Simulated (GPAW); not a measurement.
# A Ag chain with two C atoms in line: relaxation, then transmission at several levels

Aim: the conductance of a Ag chain with two C atoms in line after relaxation, and whether geometry, basis or functional moves it most.

Program: GPAW 26.7.0. Level of theory: GPAW LCAO, PAW setups; relaxation of the junction within the symmetry of its start, lead ends held, in the first sound run; inputs show where later runs differ. Results are calculated unless marked as measured.

Most raw output is cut from this account.

### Step 1. The starting structure

The cell holds 16 atoms: 14 Ag and 2 C. Its edges and angles: a = 9.000 Å, b = 9.000 Å, c = 39.688 Å, α = 90.0°, β = 90.0°, γ = 90.0°. Regions: left lead, 7 atoms (7 Ag); channel, 2 atoms (2 C); right lead, 7 atoms (7 Ag). Vacuum lies along a and b. The structure is stacked along c, and the current runs across the ab planes.

### Step 2. Relaxing the atoms

Transmission follows bond lengths closely, so the atoms between the held lead ends are relaxed first, within whatever symmetry the start has.

run.py reads:

```python
import json
from ase import Atoms
from ase.constraints import FixAtoms
from ase.optimize import BFGS
from gpaw import GPAW, FermiDirac

device = Atoms(
    ['Ag', 'Ag', 'Ag', 'Ag', 'Ag', 'Ag', 'Ag', 'C', 'C', 'Ag', 'Ag', 'Ag', 'Ag', 'Ag', 'Ag', 'Ag'],
    positions=[
        [4.50000, 4.50000, 1.33000],
        [4.50000, 4.50000, 3.99000],
        [4.50000, 4.50000, 6.65000],
        [4.50000, 4.50000, 9.31000],
        [4.50000, 4.50000, 11.97000],
        [4.50000, 4.50000, 14.63000],
        [4.50000, 4.50000, 17.29000],
        [4.50000, 4.50000, 19.20420],
        [4.50000, 4.50000, 20.48420],
        [4.50000, 4.50000, 22.39840],
        [4.50000, 4.50000, 25.05840],
        [4.50000, 4.50000, 27.71840],
        [4.50000, 4.50000, 30.37840],
        [4.50000, 4.50000, 33.03840],
        [4.50000, 4.50000, 35.69840],
        [4.50000, 4.50000, 38.35840]],
    cell=[[9.0, 0.0, 0.0], [0.0, 9.0, 0.0], [0.0, 0.0, 39.6884]],
    pbc=True)

device.set_constraint(FixAtoms([0, 1, 2, 3, 4, 5, 10, 11, 12, 13, 14, 15]))
device.calc = GPAW(mode='lcao', basis='dzp', xc='PBE', h=0.18,
                   kpts={'size': (1, 1, 2), 'gamma': True},
                   symmetry={'tolerance': 1e-3, 'extra_ids': [1, 1, 1, 1, 1, 1, 0, 0, 0, 0, 1, 1, 1, 1, 1, 1]},
                   occupations=FermiDirac(0.1), maxiter=250,
                   mixer=dict(beta=0.1, nmaxold=8, weight=100.0),
                   convergence=dict(density=0.0001), txt='relax.txt')
path = []
opt = BFGS(device, maxstep=0.15)
opt.attach(lambda: path.append((device.get_potential_energy(), device.positions.tolist(), device.get_forces().tolist())))
relaxed = bool(opt.run(fmax=0.05, steps=50))
json.dump(dict(relaxed=relaxed, path=path, positions=device.positions.tolist(), moments=device.get_magnetic_moments().tolist(),
               forces=device.get_forces(apply_constraint=False).tolist()), open('result.json', 'w'))
```

The run is started by

```sh
$ OMP_NUM_THREADS=1 OPENBLAS_NUM_THREADS=1 python run.py
```

It took 7.4 min on 1 thread of Arm Neoverse V1, shared host; peak memory 1.9 GiB.

The steps of the relaxation:

```
step  energy less that of the first step (eV)  largest force (eV/Å)
   1                                   0.0000                2.0435
   2                                   0.0041                3.5826
   3                                  -0.0652                0.5951
   4                                  -0.0770                0.3976
   5                                  -0.0847                0.1060
   6                                  -0.0847                0.0315
```

The atoms that moved most (Å):

```
atom     dx     dy      dz  length
 Ag7  0.000  0.000  -0.059   0.059
Ag10  0.000  0.000   0.059   0.059
  C9  0.000  0.000  -0.006   0.006
  C8  0.000  0.000   0.006   0.006
```

The relaxation lowered the energy of the cell by 0.0847 eV (energies extrapolated to zero smearing; the optimiser's log prints free energies). The largest force left on a free atom is 0.031 eV/Å.

### Step 3. GPAW, dzp

Localised orbitals split the wire into layers that couple to their neighbours alone, which is what the Green's function method needs; double zeta with polarisation is the usual level for numbers.

This step: GPAW LCAO, PAW setups; Landauer transmission from Green's functions with principal layers (ASE), zero bias (GPAW 26.7.0).

run.py reads:

```python
import json
import numpy as np
from ase import Atoms
from ase.transport.calculators import TransportCalculator
from gpaw import GPAW, FermiDirac
from gpaw.lcao.tools import get_lcao_hamiltonian
from scipy.linalg import eigh

# The junction with lead layers at both ends, along the third cell vector
device = Atoms(
    ['Ag', 'Ag', 'Ag', 'Ag', 'Ag', 'Ag', 'Ag', 'C', 'C', 'Ag', 'Ag', 'Ag', 'Ag', 'Ag', 'Ag', 'Ag'],
    positions=[
        [4.50000, 4.50000, 1.33000],
        [4.50000, 4.50000, 3.99000],
        [4.50000, 4.50000, 6.65000],
        [4.50000, 4.50000, 9.31000],
        [4.50000, 4.50000, 11.97000],
        [4.50000, 4.50000, 14.63000],
        [4.50000, 4.50000, 17.23095],
        [4.50000, 4.50000, 19.21052],
        [4.50000, 4.50000, 20.47788],
        [4.50000, 4.50000, 22.45745],
        [4.50000, 4.50000, 25.05840],
        [4.50000, 4.50000, 27.71840],
        [4.50000, 4.50000, 30.37840],
        [4.50000, 4.50000, 33.03840],
        [4.50000, 4.50000, 35.69840],
        [4.50000, 4.50000, 38.35840]],
    cell=[[9.0, 0.0, 0.0], [0.0, 9.0, 0.0], [0.0, 0.0, 39.6884]],
    pbc=True)

# One principal layer of the lead: the first 4 atoms of the device
lead = Atoms(
    ['Ag', 'Ag', 'Ag', 'Ag'],
    positions=[
        [4.50000, 4.50000, 1.33000],
        [4.50000, 4.50000, 3.99000],
        [4.50000, 4.50000, 6.65000],
        [4.50000, 4.50000, 9.31000]],
    cell=[[9.0, 0.0, 0.0], [0.0, 9.0, 0.0], [0.0, 0.0, 10.64]],
    pbc=True)

settings = dict(mode='lcao', basis='dzp', xc='PBE', h=0.2,
                occupations=FermiDirac(0.1), maxiter=250,
                mixer=dict(beta=0.1, nmaxold=8, weight=100.0),
                convergence=dict(density=0.0001))
energies = np.arange(-2, 2 + 1e-9, 0.025)
eta = 0.0001
n1, n2 = 1, 1
# k and -k transmit alike, so half of the mesh across the current serves
mesh = [(i, j) for i in range(n1) for j in range(n2) if (i, j) <= (-i % n1, -j % n2)]
weights = np.array([1 if (i, j) == (-i % n1, -j % n2) else 2 for i, j in mesh]) / (n1 * n2)

# [... helper functions left out ...]
fermi_lead = ground_state(lead, (1, 1, 11), 'lead.txt')
fermi_device = ground_state(device, (1, 1, 2), 'device.txt')
# [... loop over the mesh left out, but for ...]
        # Shift the lead onto the potential of the device's first layer
        shift = ((H[:, 0, 0] - H0[:, 0, 0]) / S0[0, 0]).real.mean()
# [...]
kT = 8.617333e-5 * 300
bias = [0.1, 0.2, 0.5, 1.0, 1.5, 2.0]
# [... integrals and printing left out ...]
```

Elapsed: 2.2 min, on 1 thread; peak memory 1.4 GiB.

Numbers from this step:

```yaml
conductance: 0.2043 G₀
thermopower: 16.35 μV/K
largest_coupling_past_the_next_principal_layer: 3.56e-5 eV
largest_misfit_of_the_first_principal_layer: 0.08780 eV
shift_that_aligns_the_lead: 2.22e-4 eV
basis_functions_of_the_junction: 404
basis_functions_of_a_principal_layer: 108
transmission_at_the_fermi_level_one_spin: 0.2033
open_channels_of_the_lead_at_the_fermi_level_one_spin: 1
```

One spin. The transmission, zone mean by energy, zero at the Fermi level:

energy (eV), transmission, zone mean and a bar:
```
   -2.000      0.368 ###########
   -1.800      0.096 ###
   -1.600      0.000 
   -1.400      0.000 
   -1.200      0.000 
   -1.000      0.007 
   -0.800      0.101 ###
   -0.600      0.660 ####################
   -0.525      0.989 ##############################
   -0.400      0.652 ####################
   -0.200      0.318 ##########
    0.000      0.203 ######
    0.200      0.130 ####
    0.400      0.089 ###
    0.600      0.069 ##
    0.800      0.058 ##
    1.000      0.052 ##
    1.200      0.047 #
    1.400      0.043 #
    1.600      0.040 #
    1.800      0.038 #
    2.000      0.036 #
```

Crossings of the lead's bands, unfolded to its shortest repeat. Table of open channels, zone mean by energy, zero at the Fermi level:

```
energy (eV)  open channels, zone mean
     -2.000                         3
     -1.900                         3
     -1.800                         3
     -1.700                         1
     -1.600                         0
     -1.500                         0
     -1.400                         0
     -1.300                         0
     -1.200                         0
     -1.100                         0
     -1.000                         1
     -0.900                         1
     -0.800                         1
     -0.700                         1
     -0.600                         1
     -0.500                         1
     -0.400                         1
     -0.300                         1
     -0.200                         1
     -0.100                         1
      0.000                         1
      0.100                         1
      0.200                         1
      0.300                         1
      0.400                         1
      0.500                         1
      0.600                         1
      0.700                         1
      0.800                         1
      0.900                         1
      1.000                         1
      1.100                         1
      1.200                         1
      1.300                         1
      1.400                         1
      1.500                         1
      1.600                         1
      1.700                         1
      1.800                         1
      1.900                         1
      2.000                         1
```

Not self-consistent under bias; the bias window is split evenly. Current through one cell, from the zero-bias transmission against bias:

```
bias (V)  current through one cell, from the zero-bias transmission (μA)
   0.100                                                            1.59
   0.200                                                            3.19
   0.500                                                            8.37
   1.000                                                            22.2
   1.500                                                            34.3
   2.000                                                            36.6
```

The transmission of the three most open eigenchannels by energy, zero at the Fermi level:

```
energy (eV)  channel 1  channel 2  channel 3
     -2.000      0.135      0.135     0.0980
     -1.900     0.0813     0.0694     0.0694
     -1.800     0.0618     0.0171     0.0171
     -1.700     0.0388     1.7e-9          0
     -1.600     4.8e-6     1.7e-9          0
     -1.500     1.7e-9          0          0
     -1.400     1.8e-9          0          0
     -1.300     1.8e-9          0          0
     -1.200     2.4e-9          0          0
     -1.100    1.6e-10    7.8e-11    2.4e-11
     -1.000    0.00727    1.4e-10    2.3e-11
     -0.900     0.0386     1.3e-9          0
     -0.800      0.101     1.5e-9          0
     -0.700      0.255     1.6e-9          0
     -0.600      0.660     1.6e-9          0
     -0.500      0.985     1.6e-9          0
     -0.400      0.652     1.7e-9          0
     -0.300      0.426     1.7e-9          0
     -0.200      0.318     1.7e-9          0
     -0.100      0.253     1.7e-9          0
      0.000      0.203     1.7e-9          0
      0.100      0.162     1.8e-9          0
      0.200      0.130     1.8e-9          0
      0.300      0.106     1.8e-9          0
      0.400     0.0893     1.8e-9          0
      0.500     0.0773     1.8e-9          0
      0.600     0.0688     1.8e-9          0
      0.700     0.0627     1.8e-9          0
      0.800     0.0581     1.8e-9          0
      0.900     0.0545     1.8e-9          0
      1.000     0.0516     1.8e-9          0
      1.100     0.0491     1.8e-9          0
      1.200     0.0469     1.8e-9          0
      1.300     0.0450     1.8e-9          0
      1.400     0.0433     1.9e-9          0
      1.500     0.0417     1.9e-9          0
      1.600     0.0404     1.9e-9          0
      1.700     0.0391     1.8e-9          0
      1.800     0.0381     1.8e-9          0
      1.900     0.0371     1.8e-9          0
      2.000     0.0361     1.8e-9          0
```

Couplings past the next layer reach 3.6e-5 eV, small enough to drop; the matrix elements of the cell's first layer differ from the bulk lead's by up to 0.088 eV. That layer keeps its own values in the calculation, and only beyond it is the lead taken as perfect. The Fermi levels of lead and junction count from different zeros of potential, one for each periodic cell; with both set to zero, the small remaining shift is what aligns them. By hand: G = 0.2043 × 77.48 μS = 15.8 μS, a resistance of 63.2 kΩ; at 0.1 V a linear junction would pass 1.58 μA, and the integral over the bias window gives 1.59 μA. Mott's formula, S = -(π²/3)(k_B²T/e) d ln T/dE, has the prefactor 7.33 μV/K·eV at 300 K; T = 0.2149 at -0.025 eV and 0.1923 at 0.025 eV give a slope of -2.23 per eV and S = 16.3 μV/K, beside 16.3 μV/K from the thermal integral, which interpolates the same grid.

### Step 4. Single-zeta polarised basis

One radial function a shell plus polarisation makes the matrices smaller; the question is what that costs.

run.py: that of step 3 with these lines changed.

```diff
@@ -42,3 +42,3 @@
 
-settings = dict(mode='lcao', basis='dzp', xc='PBE', h=0.2,
+settings = dict(mode='lcao', basis='szp(dzp)', xc='PBE', h=0.2,
                 occupations=FermiDirac(0.1), maxiter=250,
```

Wall time 71 s (1 thread); peak memory 1.4 GiB.

This step gave:

```
conductance                                 : 0.1784 G₀
thermopower                                 : 15.52 μV/K
largest misfit of the first principal layer : 0.09902 eV
shift that aligns the lead                  : -7.25e-4 eV
basis functions of the junction             : 228
basis functions of a principal layer        : 60
transmission at the Fermi level (one spin)  : 0.1778
```

One spin. Table of transmission, zone mean by energy, zero at the Fermi level:

energy (eV), transmission, zone mean and a bar:
```
   -2.000      0.282 #########
   -1.900      0.183 ######
   -1.800      0.107 ###
   -1.700      0.048 #
   -1.600      0.016 
   -1.500      0.000 
   -1.400      0.000 
   -1.300      0.000 
   -1.200      0.000 
   -1.100      0.000 
   -1.000      0.005 
   -0.900      0.027 #
   -0.800      0.082 ##
   -0.700      0.245 #######
   -0.600      0.714 ######################
   -0.525      0.993 ##############################
   -0.500      0.935 ############################
   -0.400      0.546 #################
   -0.300      0.355 ###########
   -0.200      0.270 ########
   -0.100      0.219 #######
    0.000      0.178 #####
    0.100      0.143 ####
    0.200      0.116 ###
    0.300      0.095 ###
    0.400      0.080 ##
    0.500      0.070 ##
    0.600      0.063 ##
    0.700      0.058 ##
    0.800      0.055 ##
    0.900      0.052 ##
    1.000      0.050 ##
    1.100      0.048 #
    1.200      0.047 #
    1.300      0.045 #
    1.400      0.044 #
    1.500      0.043 #
    1.600      0.042 #
    1.700      0.042 #
    1.800      0.041 #
    1.900      0.040 #
    2.000      0.040 #
```

Crossings of the lead's bands, unfolded to its shortest repeat. Table of open channels, zone mean by energy, zero at the Fermi level:

```
energy (eV)  open channels, zone mean
     -2.000                         3
     -1.800                         3
     -1.600                         1
     -1.400                         0
     -1.200                         0
     -1.000                         1
     -0.800                         1
     -0.600                         1
     -0.400                         1
     -0.200                         1
      0.000                         1
      0.200                         1
      0.400                         1
      0.600                         1
      0.800                         1
      1.000                         1
      1.200                         1
      1.400                         1
      1.600                         1
      1.800                         1
      2.000                         1
```

Not self-consistent under bias; the bias window is split evenly. Current through one cell, from the zero-bias transmission against bias:

```
bias (V)  current through one cell, from the zero-bias transmission (μA)
   0.100                                                            1.38
   0.200                                                            2.78
   0.500                                                            7.24
   1.000                                                            19.3
   1.500                                                            31.5
   2.000                                                            33.5
```

The transmission of the three most open eigenchannels by energy, zero at the Fermi level:

```
energy (eV)  channel 1  channel 2  channel 3
     -2.000      0.110     0.0861     0.0861
     -1.800     0.0718     0.0176     0.0176
     -1.600     0.0162    5.9e-10          0
     -1.400    6.2e-10          0          0
     -1.200    4.6e-10          0          0
     -1.000    0.00464    4.1e-10          0
     -0.800     0.0823    6.2e-10          0
     -0.600      0.714    6.6e-10          0
     -0.400      0.546    6.8e-10          0
     -0.200      0.270    6.9e-10          0
      0.000      0.178    7.0e-10          0
      0.200      0.116    7.1e-10          0
      0.400     0.0804    7.1e-10          0
      0.600     0.0632    7.0e-10          0
      0.800     0.0548    6.9e-10          0
      1.000     0.0500    6.8e-10          0
      1.200     0.0467    6.6e-10          0
      1.400     0.0443    6.5e-10          0
      1.600     0.0424    6.4e-10          0
      1.800     0.0410    6.2e-10          0
      2.000     0.0400    6.1e-10          0
```

The conductance, 0.178 G₀, lies 13 % below that of the dzp run.

### Step 5. GPAW, sz: basis = "sz(dzp)"

The minimal basis is the cheapest rung: no second zeta and no polarisation.

run.py: that of step 4 with these lines changed.

```diff
@@ -42,3 +42,3 @@
 
-settings = dict(mode='lcao', basis='szp(dzp)', xc='PBE', h=0.2,
+settings = dict(mode='lcao', basis='sz(dzp)', xc='PBE', h=0.2,
                 occupations=FermiDirac(0.1), maxiter=250,
```

Wall time 54 s (1 thread); peak memory 1.3 GiB.

Numbers from this step:

| Quantity | Value |
| --- | --- |
| conductance | 0.2359 G₀ |
| thermopower | 21.65 μV/K |
| largest coupling past the next principal layer | 3.59e-5 eV |
| largest misfit of the first principal layer | 0.05378 eV |
| shift that aligns the lead | -0.006502 eV |
| basis functions of the junction | 176 |
| basis functions of a principal layer | 48 |
| transmission at the Fermi level (one spin) | 0.2329 |

One spin. Transmission, zone mean against energy, zero at the Fermi level:

```
energy (eV)  transmission, zone mean
     -2.000                    0.619
     -1.900                    0.472
     -1.800                    0.318
     -1.700                    0.198
     -1.600                    0.102
     -1.500                   0.0432
     -1.400                   8.7e-9
     -1.300                        0
     -1.200                        0
     -1.100                  1.6e-11
     -1.050                    0.322
     -1.000                   0.0133
     -0.900                   0.0207
     -0.800                   0.0353
     -0.700                   0.0668
     -0.600                    0.151
     -0.500                    0.437
     -0.400                    0.979
     -0.375                    0.991
     -0.300                    0.741
     -0.200                    0.458
     -0.100                    0.316
      0.000                    0.233
      0.100                    0.177
      0.200                    0.138
      0.300                    0.112
      0.400                   0.0941
      0.500                   0.0821
      0.600                   0.0741
      0.700                   0.0687
      0.800                   0.0650
      0.900                   0.0625
      1.000                   0.0606
      1.100                   0.0592
      1.200                   0.0580
      1.300                   0.0570
      1.400                   0.0560
      1.500                   0.0552
      1.600                   0.0545
      1.700                   0.0538
      1.800                   0.0547
      1.900                   0.0528
      2.000                   0.0525
```

The conductance, 0.236 G₀, lies 15 % above that of the dzp run.

(Part 1 of 2 ends here.)

[Logs are printed without paths, hosts, clocks, repeated set-up lines and the standing remarks that a program may print on its own settings, such as how far it seeks lower states.]

[Hosts, paths, dates, database ids (printed as entryN), source tags and the programs' standing remarks are cut or masked in the printed files.]
